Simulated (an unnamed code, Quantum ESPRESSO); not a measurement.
**KLiH2 (invented, alpha-NaFeO2 type): band edges in two programs**

How far can the band-edge numbers of KLiH2 (invented, alpha-NaFeO2 type) be trusted? Compute them twice, with different programs.

Program: Quantum ESPRESSO 7.5 and the unnamed code. Level of theory: DFT LDA, scalar-relativistic, plane waves, GBRV ultrasoft pseudopotentials, in the first sound run; inputs show where later runs differ. Results are calculated unless marked as measured.

### Step 1. Set-up

It takes space group R-3m (No. 166, trigonal). The conventional cell has a = 3.313 Å, b = 3.313 Å, c = 16.963 Å, α = 90.00°, β = 90.00°, γ = 120.00°. Li has 6 H at 2.20 Å nearest. Nearest to K lie 6 H at 2.59 Å. Nearest to H lie 3 Li at 2.20 Å and 3 K at 2.59 Å. Farther neighbours are not listed.

### Step 2. Ground state, Quantum ESPRESSO

The self-consistent density of the unstrained cell, on which its band runs build.

Input file scf.in:

```
&control
   calculation = 'scf'
   prefix = 'x'
   outdir = './tmp'
   pseudo_dir = './pseudo'
   tprnfor = .true.
   tstress = .true.
/
&system
   ibrav = 0
   nat = 4
   ntyp = 3
   ecutwfc = 45.0
   ecutrho = 270.0
   occupations = 'fixed'
   nbnd = 9
/
&electrons
   conv_thr = 1.0d-12
   mixing_beta = 0.7
   electron_maxstep = 100
/
ATOMIC_SPECIES
 Li      6.9400  Li.upf
 K      39.0983  K.upf
 H       1.0080  H.upf
CELL_PARAMETERS angstrom
     1.656509490    0.956386200    5.654384243
    -1.656509490    0.956386200    5.654384243
     0.000000000   -1.912772400    5.654384243
ATOMIC_POSITIONS crystal
 Li     0.000000000   0.000000000   0.000000000
 K      0.500000000   0.500000000   0.500000000
 H      0.269743421   0.269743421   0.269743421
 H      0.730256579   0.730256579   0.730256579
K_POINTS automatic
 9 9 9 0 0 0
```

The run is started by

```bash
> OMP_NUM_THREADS=1 mpirun -n 4 pw.x -nk 4 -in scf.in > scf.out
```

The program printed:

```text
Program PWSCF v.7.5

     This program is part of the open-source Quantum ESPRESSO suite
     for quantum simulation of materials; please cite
         "P. Giannozzi et al., J. Phys.:Condens. Matter 21 395502 (2009);
         "P. Giannozzi et al., J. Phys.:Condens. Matter 29 465901 (2017);
         "P. Giannozzi et al., J. Chem. Phys. 152 154105 (2020);
     in publications or presentations arising from this work. More details at

     Message from routine setup:
     using ibrav=0 with symmetry is DISCOURAGED, use correct ibrav instead

     G-vector sticks info
     --------------------
     sticks:   dense  smooth     PW     G-vecs:    dense   smooth      PW
     Sum        1461     975    321                27205    14829    2841

     Using Slab Decomposition

     bravais-lattice index     =            0
     lattice parameter (alat)  =      11.2801  a.u.
     unit-cell volume          =     362.7107 (a.u.)^3
     number of atoms/cell      =            4
     number of atomic types    =            3
     number of electrons       =        14.00
     number of Kohn-Sham states=            9
     kinetic-energy cutoff     =      45.0000  Ry
     charge density cutoff     =     270.0000  Ry
     scf convergence threshold =      1.0E-12
     mixing beta               =       0.7000
     number of iterations used =            8  plain     mixing
     Exchange-correlation=  SLA  PZ   NOGX NOGC
                           (   1   1   0   0   0   0   0)

     celldm(1)=  11.280060  celldm(2)=   0.000000  celldm(3)=   0.000000
     celldm(4)=   0.000000  celldm(5)=   0.000000  celldm(6)=   0.000000

     crystal axes: (cart. coord. in units of alat)
               a(1) = (   0.277512   0.160221   0.947268 )
               a(2) = (  -0.277512   0.160221   0.947268 )
               a(3) = (   0.000000  -0.320443   0.947268 )

     reciprocal axes: (cart. coord. in units 2 pi/alat)
               b(1) = (  1.801725  1.040227  0.351889 )
               b(2) = ( -1.801725  1.040227  0.351889 )
               b(3) = (  0.000000 -2.080453  0.351889 )

     PseudoPot. # 1 for Li read from file:
     ./pseudo/Li.upf
     Pseudo is Ultrasoft, Zval =  3.0
     Using radial grid of  751 points,  5 beta functions with:
                l(1) =   0
                l(2) =   0
                l(3) =   0
                l(4) =   1
                l(5) =   1
     Q(r) pseudized with 10 coefficients,  rinner =    1.150   1.150   1.150

     PseudoPot. # 2 for K  read from file:
     ./pseudo/K.upf
     Pseudo is Ultrasoft + core correction, Zval =  9.0
     Using radial grid of  841 points,  6 beta functions with:
                l(1) =   0
                l(2) =   0
                l(3) =   1
                l(4) =   1
                l(5) =   2
                l(6) =   2
     Q(r) pseudized with  6 coefficients,  rinner =    1.500   1.500   1.500
                                                       1.500   1.500

     PseudoPot. # 3 for H  read from file:
     ./pseudo/H.upf
     Pseudo is Ultrasoft, Zval =  1.0
     Using radial grid of  615 points,  2 beta functions with:
                l(1) =   0
                l(2) =   0
     Q(r) pseudized with  8 coefficients,  rinner =    0.700

     atomic species   valence    mass     pseudopotential
     Li                3.00     6.94000     Li( 1.00)
     K                 9.00    39.09830     K ( 1.00)
     H                 1.00     1.00800     H ( 1.00)

     12 Sym. Ops., with inversion, found

   Cartesian axes

     site n.     atom                  positions (alat units)
         1        Li     tau(   1) = (   0.0000000   0.0000000   0.0000000  )
         2        K      tau(   2) = (   0.0000000   0.0000000   1.4209017  )
         3        H      tau(   3) = (   0.0000000   0.0000000   0.7665578  )
         4        H      tau(   4) = (   0.0000000   0.0000000   2.0752456  )

     number of k points=    85
                       cart. coord. in units 2pi/alat
        k(    1) = (   0.0000000   0.0000000   0.0000000), wk =   0.0027435
        k(    2) = (   0.0000000  -0.2311615   0.0390988), wk =   0.0164609
        k(    3) = (   0.0000000  -0.4623230   0.0781976), wk =   0.0164609
        k(    4) = (   0.0000000  -0.6934845   0.1172964), wk =   0.0164609
        k(    5) = (   0.0000000  -0.9246459   0.1563952), wk =   0.0164609
        k(    6) = (  -0.2001917  -0.1155807   0.0781976), wk =   0.0164609
        k(    7) = (  -0.2001917  -0.3467422   0.1172964), wk =   0.0329218
        k(    8) = (  -0.2001917  -0.5779037   0.1563952), wk =   0.0329218
        k(    9) = (  -0.2001917  -0.8090652   0.1954940), wk =   0.0329218
        k(   10) = (  -0.2001917   1.0402267  -0.1172964), wk =   0.0329218
        k(   11) = (  -0.2001917   0.8090652  -0.0781976), wk =   0.0329218
        k(   12) = (  -0.2001917   0.5779037  -0.0390988), wk =   0.0329218
        k(   13) = (  -0.2001917   0.3467422  -0.0000000), wk =   0.0164609
        k(   14) = (  -0.4003834  -0.2311615   0.1563952), wk =   0.0164609
        k(   15) = (  -0.4003834  -0.4623230   0.1954940), wk =   0.0329218
        k(   16) = (  -0.4003834  -0.6934845   0.2345928), wk =   0.0329218
[...]
k(   78) = (  -0.0000000   1.6181304   0.0781976), wk =   0.0164609
        k(   79) = (  -0.0000000   1.3869689   0.1172964), wk =   0.0164609
        k(   80) = (  -0.2001917  -0.1155807   0.4300868), wk =   0.0164609
        k(   81) = (  -0.2001917   1.7337111   0.1172964), wk =   0.0329218
        k(   82) = (  -0.2001917   1.5025496   0.1563952), wk =   0.0329218
        k(   83) = (   1.4013420   0.8090652  -0.1954940), wk =   0.0164609
        k(   84) = (  -0.0000000   0.0000000   0.4691856), wk =   0.0054870
        k(   85) = (  -0.0000000   1.8492919   0.1563952), wk =   0.0164609

     Dense  grid:    27205 G-vectors     FFT dimensions: (  60,  60,  60)

     Smooth grid:    14829 G-vectors     FFT dimensions: (  50,  50,  50)

     Initial potential from superposition of free atoms

     starting charge      13.0464, renormalised to      14.0000
     Starting wfcs are   15 randomized atomic wfcs

     per-process dynamical memory:    40.8 Mb

     Self-consistent Calculation

     iteration #  1     ecut=    45.00 Ry     beta= 0.70
     Davidson diagonalization with overlap
     ethr =  1.00E-02,  avg # of iterations =  4.0

     total energy              =     -73.36176178 Ry
     estimated scf accuracy    <       0.80253590 Ry

     iteration #  2     ecut=    45.00 Ry     beta= 0.70
     Davidson diagonalization with overlap
     ethr =  5.73E-03,  avg # of iterations =  2.5

[...]
-41.2954 -27.0267 -11.0695 -10.6490 -10.5233  -0.2765   1.7501   6.6582
     7.2907

          k =-0.2002 0.3467-0.0000 (  1841 PWs)   bands (ev):

   -41.2972 -27.0894 -10.7401 -10.7160 -10.4074  -0.9227   1.6279   5.9699
     8.1018

          k =-0.4004-0.2312 0.1564 (  1847 PWs)   bands (ev):

   -41.2967 -27.0718 -10.8416 -10.7168 -10.4156  -0.6564   1.4951   6.3369
     7.8721

          k =-0.4004-0.4623 0.1955 (  1837 PWs)   bands (ev):

   -41.2954 -27.0267 -11.0696 -10.6521 -10.5234  -0.1578   1.5950   6.8250
     7.2912

          k =-0.4004-0.6935 0.2346 (  1846 PWs)   bands (ev):

   -41.2940 -26.9748 -11.2527 -10.7192 -10.5758   0.4540   1.8509   6.6393
     7.1584

          k =-0.4004 1.1558-0.0782 (  1844 PWs)   bands (ev):

[...]
k =-0.4004 0.9246-0.0391 (  1844 PWs)   bands (ev):

[...]
k =-0.4004 0.6935 0.0000 (  1849 PWs)   bands (ev):

[...]
k =-0.6006-0.3467 0.2346 (  1835 PWs)   bands (ev):

[...]
k =-0.6006-0.5779 0.2737 (  1844 PWs)   bands (ev):

[...]
k =-0.6006 1.2714-0.0391 (  1850 PWs)   bands (ev):

[...]
k =-0.6006 1.0402-0.0000 (  1843 PWs)   bands (ev):

[...]
k =-0.8008-0.4623 0.3128 (  1842 PWs)   bands (ev):

[...]
k =-0.8008 1.3870 0.0000 (  1848 PWs)   bands (ev):

[...]
k =-0.0000 0.0000 0.1173 (  1859 PWs)   bands (ev):

[...]
k =-0.0000-0.2312 0.1564 (  1858 PWs)   bands (ev):

[...]
k =-0.0000-0.4623 0.1955 (  1846 PWs)   bands (ev):

[...]
k =-0.0000-0.6935 0.2346 (  1837 PWs)   bands (ev):

[...]
k =-0.0000 1.1558-0.0782 (  1844 PWs)   bands (ev):

[...]
k =-0.0000 0.9246-0.0391 (  1850 PWs)   bands (ev):

[...]
k =-0.0000 0.6935 0.0000 (  1845 PWs)   bands (ev):

[...]
k =-0.0000 0.4623 0.0391 (  1843 PWs)   bands (ev):

[...]
k =-0.2002-0.1156 0.1955 (  1864 PWs)   bands (ev):

[...]
k =-0.2002-0.3467 0.2346 (  1856 PWs)   bands (ev):

[...]
k =-0.2002-0.5779 0.2737 (  1850 PWs)   bands (ev):

[...]
k =-0.2002 1.2714-0.0391 (  1851 PWs)   bands (ev):

[...]
k =-0.2002 1.0402-0.0000 (  1846 PWs)   bands (ev):

[...]
k =-0.2002 0.8091 0.0391 (  1844 PWs)   bands (ev):

[...]
k =-0.2002 0.5779 0.0782 (  1844 PWs)   bands (ev):

[...]
k =-0.4004-0.2312 0.2737 (  1846 PWs)   bands (ev):

[...]
k =-0.4004-0.4623 0.3128 (  1840 PWs)   bands (ev):

[...]
k =-0.4004 1.3870 0.0000 (  1849 PWs)   bands (ev):

[...]
k =-0.4004 1.1558 0.0391 (  1850 PWs)   bands (ev):

[...]
k =-0.4004 0.9246 0.0782 (  1847 PWs)   bands (ev):

[...]
k =-0.4004 0.6935 0.1173 (  1850 PWs)   bands (ev):

[...]
k =-0.6006-0.3467 0.3519 (  1847 PWs)   bands (ev):

[...]
k =-0.6006 1.5025 0.0391 (  1847 PWs)   bands (ev):

[...]
k =-0.6006 1.2714 0.0782 (  1856 PWs)   bands (ev):

[...]
k =-0.6006 1.0402 0.1173 (  1852 PWs)   bands (ev):

[...]
k =-0.6006 0.8091 0.1564 (  1842 PWs)   bands (ev):

[...]
k = 1.0010 0.5779-0.2737 (  1855 PWs)   bands (ev):

[...]
k = 1.0010 0.3467-0.2346 (  1845 PWs)   bands (ev):

[...]
k = 1.0010 0.1156-0.1955 (  1841 PWs)   bands (ev):

[...]
k = 0.8008 0.4623-0.1955 (  1844 PWs)   bands (ev):

[...]
k = 0.8008 0.2312-0.1564 (  1844 PWs)   bands (ev):

[...]
k = 0.6006 0.3467-0.1173 (  1840 PWs)   bands (ev):

[...]
k =-0.0000 0.0000 0.2346 (  1871 PWs)   bands (ev):

[...]
k =-0.0000-0.2312 0.2737 (  1856 PWs)   bands (ev):

[...]
k =-0.0000-0.4623 0.3128 (  1854 PWs)   bands (ev):

[...]
k =-0.2002-0.1156 0.3128 (  1867 PWs)   bands (ev):

[...]
k =-0.2002-0.3467 0.3519 (  1857 PWs)   bands (ev):

[...]
k =-0.4004-0.2312 0.3910 (  1851 PWs)   bands (ev):

[...]
k =-0.4004 1.1558 0.1564 (  1860 PWs)   bands (ev):

[...]
k = 1.2012 0.6935-0.2346 (  1851 PWs)   bands (ev):

[...]
k = 1.2012 0.4623-0.1955 (  1851 PWs)   bands (ev):

[...]
k = 1.0010 0.5779-0.1564 (  1849 PWs)   bands (ev):

[...]
k =-0.0000 0.0000 0.3519 (  1865 PWs)   bands (ev):

[...]
k =-0.0000-0.2312 0.3910 (  1860 PWs)   bands (ev):

[...]
k =-0.0000 1.6181 0.0782 (  1858 PWs)   bands (ev):

   -41.2967 -27.0717 -10.8411 -10.7250 -10.4156  -0.3103   0.9826   7.0629
     8.0627

          k =-0.0000 1.3870 0.1173 (  1844 PWs)   bands (ev):

   -41.2948 -27.0046 -11.2399 -10.6241 -10.5019   0.1654   1.6830   6.0682
     7.2723

          k =-0.2002-0.1156 0.4301 (  1867 PWs)   bands (ev):

   -41.2983 -27.1297 -10.8120 -10.4640 -10.3380  -0.6282   0.4059   6.6367
     8.9892

          k =-0.2002 1.7337 0.1173 (  1857 PWs)   bands (ev):

   -41.2972 -27.0894 -10.7524 -10.7157 -10.4075  -0.3455   0.7184   7.2368
     8.1479

          k =-0.2002 1.5025 0.1564 (  1848 PWs)   bands (ev):

   -41.2954 -27.0267 -11.0693 -10.6586 -10.5234   0.0441   1.3819   6.9068
     7.7441

          k = 1.4013 0.8091-0.1955 (  1854 PWs)   bands (ev):

   -41.2967 -27.0717 -10.8412 -10.7260 -10.4157  -0.2206   0.8670   7.1916
     8.1516

          k =-0.0000 0.0000 0.4692 (  1870 PWs)   bands (ev):

   -41.2990 -27.1523 -10.8465 -10.3068 -10.3068  -0.6655   0.0890   6.4194
     9.6718

          k =-0.0000 1.8493 0.1564 (  1860 PWs)   bands (ev):

   -41.2983 -27.1297 -10.8130 -10.4639 -10.3380  -0.5068   0.2520   6.7600
     8.9799

     highest occupied, lowest unoccupied level (ev):     2.2678    5.0934

!    total energy              =     -73.62012736 Ry
     estimated scf accuracy    <          9.9E-13 Ry

     The total energy is the sum of the following terms:
     one-electron contribution =     -33.50033745 Ry
     hartree contribution      =      18.11837823 Ry
     xc contribution           =     -13.50336323 Ry
     ewald contribution        =     -44.73480492 Ry

     convergence has been achieved in  14 iterations

     Forces acting on atoms (cartesian axes, Ry/au):

     atom    1 type  1   force =     0.00000000   -0.00000000   -0.00000000
     atom    2 type  2   force =     0.00000000   -0.00000000   -0.00000000
     atom    3 type  3   force =     0.00000000   -0.00000000    0.00000296
     atom    4 type  3   force =     0.00000000    0.00000000   -0.00000296

     Total force =     0.000004     Total SCF correction =     0.000000

     Computing stress (Cartesian axis) and pressure

          total   stress  (Ry/bohr**3)                   (kbar)     P=       -1.55
  -0.00001167   0.00000000   0.00000000           -1.72        0.00        0.00
  -0.00000000  -0.00001167  -0.00000000           -0.00       -1.72       -0.00
  -0.00000000   0.00000000  -0.00000828           -0.00        0.00       -1.22

     Writing all to output data dir ./tmp/x.save/ :
     XML data file, charge density, pseudopotentials, collected wavefunctions

   JOB DONE.
```

Wall time 28 s (4 MPI ranks of Arm Neoverse V2, shared host); peak memory 0.09 GiB.

Numbers from this step:

```yaml
free_energy: -1001.6529 eV
energy_per_atom: -250.4132 eV
volume_per_atom: 13.44 Å³
pressure: -0.1553 GPa
gap_on_the_ground_state_mesh: 2.826 eV
```

At this level the gap is 2.83 eV on the k-mesh of the self-consistent run, which can miss the band edges.

(Part 1 of 5 ends here.)

[Launcher and loader lines and one remark on files are left out of these logs.]

[Logs are printed without paths, hosts, clocks, repeated set-up lines and the standing remarks that a program may print on its own settings, such as how far it seeks lower states.]

[Hosts, paths, dates, database ids (printed as entryN), source tags and the programs' standing remarks are cut or masked in the printed files.]
